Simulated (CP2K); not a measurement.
Consider sulfur dioxide at its PBE geometry (Å).

```xyz
3

O     1.2594    0.0000    0.2425
S     0.0000    0.0000   -0.4849
O    -1.2594    0.0000    0.2425
```

Method: CP2K XAS_TDP, all-electron GAPW, PBEh(45%), aug-cc-pVTZ, TDA, GW2X-corrected core level, no relativity.

Q: Where do the O K-edge lines lie, and how strong are they?

Leading lines: O1 528.16 eV. The leading line of an atom is its first one with 35 % of the strongest within 2.5 eV of its lowest line over the strength cut. Core ionisation energies at this level: O1 536.82 eV.

The first six lines of each atom computed with a strength over 0.0015:

| atom | energy (eV) | states | strength, one atom | above the computed threshold |
| --- | --- | --- | --- | --- |
| O1 (bonded to S), 2 alike | 528.16 | 1 | 0.0375 |  |
|  | 533.39 | 1 | 0.0250 |  |
|  | 534.74 | 1 | 0.0172 |  |
|  | 535.42 | 1 | 0.0096 |  |
|  | 536.43 | 1 | 0.0039 |  |
|  | 537.25 | 1 | 0.0022 | yes |

Lines are vertical, at one geometry, with no vibrational structure. GW2X ionisation energies and lines can be off by 1 to 2 eV either way, and a good line position may hide errors that cancel. These values hold no scalar relativity, about 0.4 eV for O 1s. Rydberg lines, and the discretised continuum above threshold, depend on the basis and the box.

Measured cost: 14 s on 2 threads of Arm Neoverse V2, shared host (CP2K, core-level spectrum, PBEh(45%), all-electron, O2S, 3 atoms, basis aug-cc-pVTZ).

[Banner, clock and machine lines of the logs are left out without a mark of their own.]

[Logs are printed without paths, hosts, clocks, repeated set-up lines and the standing remarks that a program may print on its own settings, such as how far it seeks lower states.]

[Hosts, paths, dates, database ids (printed as entryN), source tags and the programs' standing remarks are cut or masked in the printed files.]
